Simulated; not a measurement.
# BeAlSiH (built on the sites of a database entry of SrAlSiH): following an unstable mode

Wanted: the energy along a soft mode of BeAlSiH (built on the sites of a database entry of SrAlSiH) and the structure at the end.

Calculated with an electronic-structure code; DFT PBEsol, scalar-relativistic, plane waves, norm-conserving pseudopotentials.

The structure was built from a prototype and need not be the compound's stable phase.

## (1) Set-up

The structure is trigonal, space group P3m1 (No. 156). The conventional cell has a = 2.687 Å, b = 2.687 Å, c = 6.816 Å, α = 90.00°, β = 90.00°, γ = 120.00°. Be has 3 H at 1.68 Å and 3 Si at 2.44 Å nearest. Al has 1 H at 1.98 Å and 6 Al at 2.69 Å and 3 Si at 2.79 Å nearest. Nearest to Si lie 3 Be at 2.44 Å and 6 Si at 2.69 Å and 3 Al at 2.79 Å. H has 3 Be at 1.68 Å and 1 Al at 1.98 Å nearest. Farther neighbours are not listed.

## (2) The dispersion

The cell comes from relaxations at this level that are not shown. The mesh has a single point along some directions, so zone-edge points there are not solved. Linear response on a 3×3×1 q mesh gives force constants as far as a supercell of that size would.

input.yaml reads:

```yaml
crystal:
  lattice:
    - [2.6874628059, 2.3693e-06, 0.0]
    - [-1.3437334549, 2.327409877, 0.0]
    - [0.0, 0.0, 6.8162535877]
  atoms:
    - { symbol: Be, position: [0.0, 0.0, -0.0194070742] }
    - { symbol: Al, position: [0.6666666667, 0.3333333333, 0.3643232433] }
    - { symbol: Si, position: [0.3333333333, 0.6666666667, 0.7047720249] }
    - { symbol: H, position: [0.6666666667, 0.3333333333, 0.0733118061] }
kpoints:
  mp_grid: { grid: [15, 15, 6] }
hamiltonian:
  xc: pbesol
  pseudopotentials: { kind: nc }
scf:
  occupations: { method: methfessel_paxton, width: 0.15 }
output:
  eigenvalues: true
phonons:
  method: dfpt
  qmesh: [3, 3, 1]
  temperatures: { t_max: 1000, t_step: 50 }
  qpath:
    path:
      - [[0.0, 0.0, 0.0], [0.5, 0.0, 0.0], [0.33333333, 0.33333333, 0.0], [0.0, 0.0, 0.0], [0.0, 0.0, 0.5], [0.5, 0.0, 0.5], [0.33333333, 0.33333333, 0.5], [0.0, 0.0, 0.5]]
      - [[0.5, 0.0, 0.5], [0.5, 0.0, 0.0]]
      - [[0.33333333, 0.33333333, 0.5], [0.33333333, 0.33333333, 0.0]]
    npoints: 10
```

On the command line:

```sh
dft run input.yaml --threads 4 --pin off --max-ram 7168MiB --backend cpu --events-out ev --progress --plain --runs-dir out
```

Numbers of over 12 decimals in the logs are rounded to 6 here.

Log:

```text
Warning: phonons: the dynamical matrix that this run interpolates holds no multipole term above the dipole-dipole one, and a site of this crystal is no centre of inversion, so its interpolated transverse optical and acoustic branches and sound speeds can stay off near Gamma, and the density of states and the thermodynamics with them. What a run solves at a wave vector of phonons.qpoints, Gamma apart, where the deck admits one, is free of this, and under fd what a larger phonons.supercell samples
Engine: dft, aarch64-unknown-linux-gnu
Pseudopotentials: kind: nc
Pseudopotential: Be, nc, valence charge 4, recommended cutoff 1197.300995 eV (normal), Be.nc.paw (PseudoDojo's, or run here from an input of PseudoDojo's: the run reads no file of this project's for it)
Pseudopotential: Al, nc, valence charge 3, recommended cutoff 544.227725 eV (normal), Al.nc.paw (PseudoDojo's, or run here from an input of PseudoDojo's: the run reads no file of this project's for it)
Pseudopotential: Si, nc, valence charge 4, recommended cutoff 489.804952 eV (normal), Si.nc.paw (PseudoDojo's, or run here from an input of PseudoDojo's: the run reads no file of this project's for it)
Pseudopotential: H, nc, valence charge 1, recommended cutoff 979.609905 eV (normal), H.nc.paw (PseudoDojo's, or run here from an input of PseudoDojo's: the run reads no file of this project's for it)
Functional definition: PBEsol
  exchange = pbesol_x
  correlation = pbesol_c
Crystal: 4 atoms, lattice volume = 42.635 Å³
Basis set: ecut = 1197.300995 eV, 4053 PW (Γ), exchange–correlation on 64×64×160 points (8 copies of the dense FFT grid, shifted against one another)
Bands: 10, of which v1, the nominal top of the filled ones, is band 6 counted from 1 (5 counted from 0)
Symmetry: 6 space group operations
k-points: 146 of 1350 (time reversal used)
Non-local potential: Be, projectors of the file, l = 0: 2, l = 1: 2
Non-local potential: Al, projectors of the file, l = 0: 2, l = 1: 2, l = 2: 2
Non-local potential: Si, projectors of the file, l = 0: 2, l = 1: 2, l = 2: 2
Non-local potential: H, projectors of the file, l = 0: 2, l = 1: 1
Initial density: superposition of atomic densities (chi_scale 0.1, normalization cell, long waves kept (reshape's long-wave potential 0.07 eV rms))
Initial wavefunctions: pseudopotential atomic-orbital guess
Functional: x = pbesol(κ = 0.804, μ = 0.123457), c = pbesol(β = 0.046)
SCF iter   1: F=—  HF=-570.798648 eV  |F-HF|=—  |Δ(HF+E_count)|=         —  Δρ=4.18e-2  dr2=6.03e-1  ethr=3.10e-3  ⟨swp⟩=5.6  Hψ=11237  notcnv=0
preconditioner: auto → none  [metal: Δε(μ)=0.007 eV  Ē_g=9.117 eV  σ=0.150 eV  W_gap=0.04  n_scr=4 (ndim 8)  ℏωp=18.0 eV  f_vac=0.000  D(μ)=1.15/eV (n_scr^D=4)  sad-step TF]
SCF iter   2: F=—  HF=-570.671307 eV  |F-HF|=—  |Δ(HF+E_count)|=   1.27e-1  S|Δr|=    0.00e0  Δρ=2.30e-2  dr2=1.87e-1  ethr=3.10e-3  ⟨swp⟩=1.0  Hψ=2630  notcnv=0
SCF iter   3: F=—  HF=-570.632040 eV  |F-HF|=—  |Δ(HF+E_count)|=   3.93e-2  S|Δr|=    0.00e0  Δρ=5.87e-3  dr2=1.40e-1  ethr=1.56e-3  ⟨swp⟩=2.7  Hψ=2563  notcnv=0
SCF iter   4: F=—  HF=-570.609674 eV  |F-HF|=—  |Δ(HF+E_count)|=   2.24e-2  S|Δr|=    0.00e0  Δρ=2.49e-3  dr2=2.55e-3  ethr=1.17e-3  ⟨swp⟩=2.0  Hψ=2115  notcnv=0
SCF iter   5: F=—  HF=-570.609522 eV  |F-HF|=—  |Δ(HF+E_count)|=   1.52e-4  S|Δr|=    0.00e0  Δρ=4.92e-4  dr2=6.07e-5  ethr=2.12e-5  ⟨swp⟩=1.2  Hψ=2368  notcnv=0  defer=22
SCF iter   6: F=—  HF=-570.609544 eV  |F-HF|=—  |Δ(HF+E_count)|=   2.23e-5  S|Δr|=    0.00e0  Δρ=2.03e-4  dr2=1.36e-4  ethr=5.05e-7  ⟨swp⟩=2.1  Hψ=1871  notcnv=0  defer=22
SCF iter   7: F=—  HF=-570.609523 eV  |F-HF|=—  |Δ(HF+E_count)|=   2.10e-5  S|Δr|=    0.00e0  Δρ=5.88e-5  dr2=3.14e-6  ethr=5.05e-7  ⟨swp⟩=1.9  Hψ=1726  notcnv=0  defer=22
SCF iter   8: F=—  HF=-570.609522 eV  |F-HF|=—  |Δ(HF+E_count)|=   1.36e-6  S|Δr|=    0.00e0  Δρ=1.15e-5  dr2=3.28e-8  ethr=2.62e-8  ⟨swp⟩=1.6  Hψ=1592  notcnv=0  defer=22
SCF iter   9: F=—  HF=-570.609535 eV  |F-HF|=—  |Δ(HF+E_count)|=   1.32e-5  S|Δr|=    0.00e0  Δρ=1.63e-6  dr2=5.59e-10  ethr=2.73e-10  ⟨swp⟩=2.1  Hψ=1889  notcnv=0  defer=45
SCF iter  10: F=—  HF=-570.609535 eV  |F-HF|=—  |Δ(HF+E_count)|=  8.07e-11  S|Δr|=    0.00e0  Δρ=2.70e-7  dr2=3.99e-11  ethr=4.66e-12  ⟨swp⟩=2.4  Hψ=2151  notcnv=0  defer=45
SCF iter  11: F=-570.609535 eV  HF=-570.609535 eV  |F-HF|=2.27e-13  |Δ(HF+E_count)|=  1.14e-11  S|Δr|=    0.00e0  Δρ=7.81e-8  dr2=1.20e-12  ethr=1.00e-12  ⟨swp⟩=7.7  Hψ=7146  notcnv=0
SCF 1 converged in 11 iterations: F = -570.609535 eV  dr2 = 1.20e-12
Initial density: read from a saved state, or passed on in memory by an earlier SCF of this step, an earlier step, the calling program or the single point that the run made first
iter 1 solved again at ethr=2.16e-7 eV; its pass at ethr=3.10e-3 eV (dr2=2.59e-5 eV) is discarded
SCF iter   1: F=—  HF=-570.609517 eV  |F-HF|=—  |Δ(HF+E_count)|=         —  Δρ=5.20e-7  dr2=9.23e-11  ethr=2.16e-7  ⟨swp⟩=3.0  Hψ=15548  notcnv=0
eigensolver tolerance schedule: the retry pair's looser diagonalisation over-reported the residual by 280737.14 of it (diagonalisation noise at an unbounded share of the residual, at the tolerance the schedule requests for it); recorded, not acted on — ethr = c·dr2/N_el stays at c = 1.0e-1
preconditioner: auto → none  [metal: Δε(μ)=0.046 eV  Ē_g=9.064 eV  σ=0.150 eV  W_gap=0.25  n_scr=4 (ndim 8)  ℏωp=18.0 eV  f_vac=0.000  D(μ)=1.04/eV (n_scr^D=4)]
SCF iter   2: F=—  HF=-570.609535 eV  |F-HF|=—  |Δ(HF+E_count)|=   1.76e-5  S|Δr|=    0.00e0  Δρ=3.96e-7  dr2=1.32e-10  ethr=1.00e-12  ⟨swp⟩=3.8  Hψ=3481  notcnv=0
SCF iter   3: F=—  HF=-570.609535 eV  |F-HF|=—  |Δ(HF+E_count)|=  2.05e-11  S|Δr|=    0.00e0  Δρ=2.62e-7  dr2=3.29e-11  ethr=1.00e-12  ⟨swp⟩=1.9  Hψ=1706  notcnv=0
SCF iter   4: F=—  HF=-570.609535 eV  |F-HF|=—  |Δ(HF+E_count)|=  4.66e-12  S|Δr|=    0.00e0  Δρ=2.09e-7  dr2=1.26e-11  ethr=1.00e-12  ⟨swp⟩=1.0  Hψ=1460  notcnv=0
SCF iter   5: F=-570.609535 eV  HF=-570.609535 eV  |F-HF|=2.39e-12  |Δ(HF+E_count)|=  3.30e-12  S|Δr|=    0.00e0  Δρ=1.09e-7  dr2=4.10e-12  ethr=1.00e-12  ⟨swp⟩=2.1  Hψ=2920  notcnv=0
SCF 2 converged in 5 iterations: F = -570.609535 eV  dr2 = 4.10e-12
phonons: the bands overlap, so this run is a metal and interpolates without the dipole-dipole term. If the crystal is really an insulator or semiconductor, its LO-TO splitting is missing
NSCF: frozen V_eff on 146 k-points
WARN: eigensolver did not converge in 8 slots of this pass, the one above among them; of largest residual over every band (k=115): 1 band(s) unlocked (lowest unlocked band 9, counted from 0; max residual 7.37e-4 eV among the unlocked bands, 7.37e-4 eV over every band); of lowest unlocked band (k=9): band 9
NSCF: frozen V_eff on 676 k-points
DFPT response loops at q = (0, 0, 0) (fractional): preconditioner auto → Kerker (q_TF=auto, 2.209 Å⁻¹) (partly filled bands, converged f_vac=0.000); β = 1.00, the filter's whole step (`scf.mixing.beta` (0.50) is not read by the response loops under this deck's `scf.mixing.preconditioner`; to damp them name `kerker` or `kerker_dos`, under which they read `scf.mixing.beta`, and type it under 1.00, their step now; both keys bind the ground state too); Broyden in place of MSR1
NSCF: frozen V_eff on 2700 k-points
DFPT response loops at q = (0, 0.333333, 0) (fractional): mixed as the last ones told, above
phonons.qmesh, q = [0.0000, 0.3333, 0.0000]: its response loops start from zero, take more passes and end by a threshold: the memory limit or budget leaves too little room for the subspace of the ground state's own states beside the solves, or none could be made (phonons.method)
NSCF: frozen V_eff on 2700 k-points
DFPT response loops at q = (0.333333, 0.333333, 0) (fractional): mixed as the last ones told, above
phonons.qmesh, q = [0.3333, 0.3333, 0.0000]: its response loops start from zero, take more passes and end by a threshold: the memory limit or budget leaves too little room for the subspace of the ground state's own states beside the solves, or none could be made (phonons.method)
SCF converged after 11 iterations
Stability not checked: this state was not tested for a lower state beside it, because cold or Methfessel-Paxton smearing, or corrected tetrahedra, fill the levels in a way that the test cannot read (fill_not_monotonic; see scf.lower_state_search)
Free energy (F): -570.609535 eV
Harris-Foulkes:  -570.609535 eV  (|F-HF|=2.27e-13)
Internal energy: -570.609429 eV  (E = F + TS)
E sigma→0 (E₀):  -570.609508 eV
Entropy (-TS):   -0.000106 eV (-0.026 meV/atom)
Fermi energy:    8.565074 eV
--- Per-component energies (eV) ---
  E_band       = -151.935886
  E_kinetic    = 316.662860
  E_local      = -236.565862  (includes V_loc(G=0)·N_el)
  E_nonlocal   = -250.973078
  E_hartree    = 95.054210
  E_xc         = -146.454163
  E_vxc        = -171.168224  (∫ρ·V_xc dr)
  E_ewald      = -348.333396
  E_smearing   = -0.000106  (= −TS)
  E_closure    = 0.000000  (closes the sum)
  Σ components = -570.609535   (vs F -570.609535, Δ=0.00e0)
--- Band table (eV; the first three rows and the last of 146) ---
  k-point 0: bands = ["-91.8576", "-4.7163", "-1.5607", "-0.6515", "6.5075", "8.9888", "17.8467", "17.8467", "19.1871", "19.1871"]
  k-point 1: bands = ["-91.8576", "-4.6736", "-2.0223", "-0.0102", "5.5856", "10.0470", "17.8612", "17.8612", "18.7527", "19.1838"]
  k-point 2: bands = ["-91.8576", "-4.5753", "-2.5398", "1.0438", "4.1669", "11.8619", "16.6733", "17.8916", "17.8916", "19.1752"]
  k-point 145: bands = ["-91.8559", "2.4248", "3.8207", "4.2497", "4.7675", "5.8207", "6.9925", "10.6928", "11.0491", "11.2238"]
--- Phonons (Γ-DFPT): 8 representative perturbations + reference (Σ response iterations 23) ---
  ASR residual: 2.476e-5 → 0.000e0 eV/Å²; symmetrization residual: 3.384e-7 eV/Å²
  ASR residual per site (eV/Å²): 1.33e-5 2.48e-5 7.94e-6 1.54e-5
  Γ frequencies (cm⁻¹): 0.00 0.00 0.00 88.81 88.81 195.05 195.05 217.23 388.76 761.87 761.87 910.75
--- Phonons (arbitrary-q DFPT): 3 irreducible q on the 3×3×1 mesh ---
  q = [0.0000, 0.0000, 0.0000] (star 1, of the zone-centre solve; hermiticity 9.81e-8, symmetrization 2.56e-8): -0.00 -0.00 0.00 88.81 88.81 195.05 195.05 217.23 388.76 761.87 761.87 910.75
  q = [0.0000, 0.3333, 0.0000] (star 6, 12 solved perturbations in 13680 linear systems a pass and spin channel, the states on 1350 of 1350 k-point pairs; hermiticity 7.10e-7, symmetrization 1.39e-11): 30.28 77.84 142.96 146.94 204.88 229.42 305.41 347.98 380.79 749.72 790.25 961.69
  q = [0.3333, 0.3333, 0.0000] (star 2, 8 solved perturbations in 6384 linear systems a pass and spin channel, the states on 1350 of 1350 k-point pairs; hermiticity 1.05e-6, symmetrization 4.75e-9): -80.30 39.13 220.73 246.85 248.88 332.88 341.68 346.14 354.04 759.60 885.72 963.03
  sum rule: each row above includes the acoustic sum rule's correction from the zone centre's row sums; it moved no ω² by more than (2.04 cm⁻¹)²
  mesh force constants: q→R imaginary residual 0.00e0; ASR residual 2.476e-5 → 0.000e0 eV/Å²; symmetrization residual 4.441e-15 eV/Å²
  interpolated dispersion: 93 rows × 12 modes
  density of states and harmonic sums: on the 27×27×9 q-mesh, interpolated from the force constants of a 3×3×1 supercell (no non-analytic term)
  largest difference from the sums on the solved wave vectors: F 7.62e-2 eV, S 9.34e-5 and C_V 2.60e-5 eV/K
  zero-point energy: 0.271201 eV/cell   skipped modes (ω ≤ 0): 458, of them read as no rigid motion or as one in doubt: 455 (7.554e-1 modes/cell left out, lowest -80.31 cm⁻¹)   left out of the sums: 6.30e-2 of the cell's modes: C_V's classical limit lies that fraction below 3 k_B per atom; for a crystal, a wire or a layer, F and S can be off by more, and a phonons.interpolated_qmesh denser along its periods is the remedy for the sampling
```

Wall time 34 min (4 threads of Arm Neoverse N1, shared host); peak memory 4.6 GiB.

The column dr2 measures how far the density is from self-consistency, as an energy; F and HF (Harris–Foulkes) agree once it is small.

Numbers from this step:

```
volume per atom                                               : 10.66 Å³
gap on the k-mesh                                             : 0 eV
sum-rule residual before enforcement                          : 2.48e-5 eV/Å²
point group                                                   : 3m
highest optical mode at the zone centre (no LO-TO term)       : 910.8 cm⁻¹
lowest optical zone-centre mode                               : 88.81 cm⁻¹
lowest mode on the q mesh (acoustic modes at Γ apart)         : -80.3 cm⁻¹
highest frequency at a solved wavevector (no LO-TO term at Γ) : 963.0 cm⁻¹
```

Frequencies (cm⁻¹) solved at each irreducible wavevector; negative means imaginary. Frequencies by wavevector, by row:

| q in reciprocal lattice units | star | mode 1 | mode 2 | mode 3 | mode 4 | mode 10 | mode 11 | mode 12 |
| --- | --- | --- | --- | --- | --- | --- | --- | --- |
| 0 0 0 | 1 | 0 | 0 | 0 | 88.8 | 761.9 | 761.9 | 910.8 |
| 0 0.3333 0 | 6 | 30.3 | 77.8 | 143 | 146.9 | 749.7 | 790.2 | 961.7 |
| 0.3333 0.3333 0 | 2 | -80.3 | 39.1 | 220.7 | 246.8 | 759.6 | 885.7 | 963 |

Symmetry leaves 3 wavevectors to solve. The lowest mode among them, the acoustic zeros apart, lies at q = (0.333, 0.333, 0) and is imaginary, 80.3i cm⁻¹, so the energy falls along it.

## (3) The mode frozen in, largest atomic shift 0 Å

The mode followed lies at q = (0.333, 0.333, 0) with frequency 80.3i cm⁻¹, the softest among the wavevectors solved. At small amplitude the distorted cell has space group no. 157 by a symmetry search on the positions. The undistorted cell that holds it gives the zero of energy on the same k mesh.

System of this step: BeAlSiH (built on the sites of a database entry of SrAlSiH). Symmetry: P3m1, No. 156, trigonal system. The conventional cell has a = 2.687 Å, b = 2.687 Å, c = 6.816 Å, α = 90.00°, β = 90.00°, γ = 120.00°. Be has 3 H at 1.68 Å and 3 Si at 2.44 Å nearest. Nearest to Al lie 1 H at 1.98 Å and 6 Al at 2.69 Å and 3 Si at 2.79 Å. Nearest to Si lie 3 Be at 2.44 Å and 6 Si at 2.69 Å and 3 Al at 2.79 Å. H has 3 Be at 1.68 Å and 1 Al at 1.98 Å nearest. Farther neighbours are not listed.

input.yaml reads:

```yaml
crystal:
  lattice:
    - [-4.031192157, -2.3274146156, 0.0]
    - [-4.0311962608, 2.3274075077, 0.0]
    - [0.0, 0.0, -6.8162535877]
  atoms:
    - { symbol: Be, position: [0.0, 0.0, 0.0194070742] }
    - { symbol: Be, position: [0.6666666667, 0.6666666667, 0.0194070742] }
    - { symbol: Be, position: [0.3333333333, 0.3333333333, 0.0194070742] }
    - { symbol: Al, position: [0.3333333333, 0.6666666667, 0.6356767567] }
    - { symbol: Al, position: [0.0, 0.3333333333, 0.6356767567] }
    - { symbol: Al, position: [0.6666666667, 0.0, 0.6356767567] }
    - { symbol: Si, position: [0.3333333333, 0.0, 0.2952279751] }
    - { symbol: Si, position: [0.0, 0.6666666667, 0.2952279751] }
    - { symbol: Si, position: [0.6666666667, 0.3333333333, 0.2952279751] }
    - { symbol: H, position: [0.3333333333, 0.6666666667, 0.9266881939] }
    - { symbol: H, position: [0.0, 0.3333333333, 0.9266881939] }
    - { symbol: H, position: [0.6666666667, 0.0, 0.9266881939] }
kpoints:
  mp_grid: { grid: [9, 9, 6] }
hamiltonian:
  xc: pbesol
  pseudopotentials: { kind: nc }
scf:
  occupations: { method: methfessel_paxton, width: 0.15 }
output:
  forces: true
  stress: true
  eigenvalues: true
```

Log:

```text
[...]
Crystal: 12 atoms, lattice volume = 127.904 Å³
Basis set: ecut = 1197.300995 eV, 12033 PW (Γ), exchange–correlation on 108×108×160 points (8 copies of the dense FFT grid, shifted against one another)
Bands: 30, of which v1, the nominal top of the filled ones, is band 18 counted from 1 (17 counted from 0)
Symmetry: 18 space group operations
[...]
k-point 0: bands = [... 14 lower, 6.5067, 6.6668, 6.6668, 7.2885, 7.2885, 8.4775, 8.4775, 8.9909, ... 8 higher]
  k-point 1: bands = [... 14 lower, 5.5857, 6.3944, 6.3944, 7.2137, 7.2137, 8.9399, 8.9399, 9.4869, ... 8 higher]
  k-point 2: bands = [... 14 lower, 4.8218, 5.9975, 5.9975, 7.0805, 7.0805, 9.9052, 9.9052, 10.2599, ... 8 higher]
  k-point 61: bands = [... 14 lower, 6.4204, 8.0625, 8.0625, 8.0625, 10.3479, 10.3479, 10.3479, 11.7744, ... 8 higher]
[key lines of the parts left out:]
SCF converged after 6 iterations
Free energy (F): -1711.800166 eV
Fermi energy:    8.635989 eV
P = ⅓ Tr σ = -0.1197 GPa (-1.197 kbar)
```

It took 33 s on 4 threads; peak memory 1.1 GiB.

This step gave:

```yaml
pressure: -0.1197 GPa
energy_from_the_undistorted_cell: 0 meV/atom
```

The run ends at a pressure of -0.12 GPa, with forces up to 0.090 eV/Å.

## (4) The mode frozen in, largest atomic shift 0.08 Å

The atoms are moved along the unstable eigenvector, the largest shift by 0.08 Å, with the cell fixed.

input.yaml reads:

```yaml
crystal:
  lattice:
    - [-4.031192157, -2.3274146156, 0.0]
    - [-4.0311962608, 2.3274075077, 0.0]
    - [0.0, 0.0, -6.8162535877]
  atoms:
    - { symbol: Be, position: [-0.017185907, 0.0171865031, 0.0194070936] }
    - { symbol: Be, position: [0.6666670841, 0.6494799795, 0.0194070353] }
    - { symbol: Be, position: [0.3505194463, 0.3333335174, 0.0194070936] }
    - { symbol: Al, position: [0.333188219, 0.6668117759, 0.635676724] }
    - { symbol: Al, position: [0.0001451126, 0.3333333317, 0.635676724] }
    - { symbol: Al, position: [0.6666666631, -0.0001451023, 0.6356768223] }
    - { symbol: Si, position: [0.3333333799, 7.3e-09, 0.2943835264] }
    - { symbol: Si, position: [-4.65e-08, 0.6666667205, 0.2943834961] }
    - { symbol: Si, position: [0.6666666667, 0.3333332721, 0.2969168723] }
    - { symbol: H, position: [0.3259909376, 0.6740091216, 0.926688211] }
    - { symbol: H, position: [0.0073423077, 0.3333335686, 0.926688211] }
    - { symbol: H, position: [0.6666664883, -0.0073424238, 0.9266881598] }
kpoints:
  mp_grid: { grid: [9, 9, 6] }
hamiltonian:
  xc: pbesol
  pseudopotentials: { kind: nc }
scf:
  occupations: { method: methfessel_paxton, width: 0.15 }
output:
  forces: true
  stress: true
  eigenvalues: true
```

Log:

```text
[...]
k-point 0: bands = [... 14 lower, 6.4355, 6.5756, 6.8239, 7.2902, 7.2902, 8.3707, 8.5876, 8.9913, ... 8 higher]
  k-point 1: bands = [... 14 lower, 5.5797, 6.2458, 6.5476, 7.2139, 7.2139, 8.8250, 9.0540, 9.4815, ... 8 higher]
  k-point 2: bands = [... 14 lower, 4.8225, 5.8488, 6.1497, 7.0784, 7.0784, 9.7882, 10.0186, 10.2519, ... 8 higher]
  k-point 61: bands = [... 14 lower, 6.4709, 8.0387, 8.0737, 8.0737, 10.2561, 10.3776, 10.3776, 11.6726, ... 8 higher]
[key lines of the parts left out:]
SCF converged after 6 iterations
Free energy (F): -1711.801321 eV
Fermi energy:    8.634804 eV
P = ⅓ Tr σ = -0.0582 GPa (-0.582 kbar)
```

The job ended after 35 s (4 threads; peak memory 1.1 GiB).

Numbers from this step:

```yaml
pressure: -0.05821 GPa
energy_from_the_undistorted_cell: -0.14 meV/atom
```

The energy, extrapolated to zero smearing, is -0.14 meV/atom against the undistorted cell.

The run ends at a pressure of -0.06 GPa, with forces up to 0.099 eV/Å.

[end of part 1 of 2]

[Logs are printed without paths, hosts, clocks, repeated set-up lines and the standing remarks that a program may print on its own settings, such as how far it seeks lower states.]

[Hosts, paths, dates, database ids (printed as entryN), source tags and the programs' standing remarks are cut or masked in the printed files.]
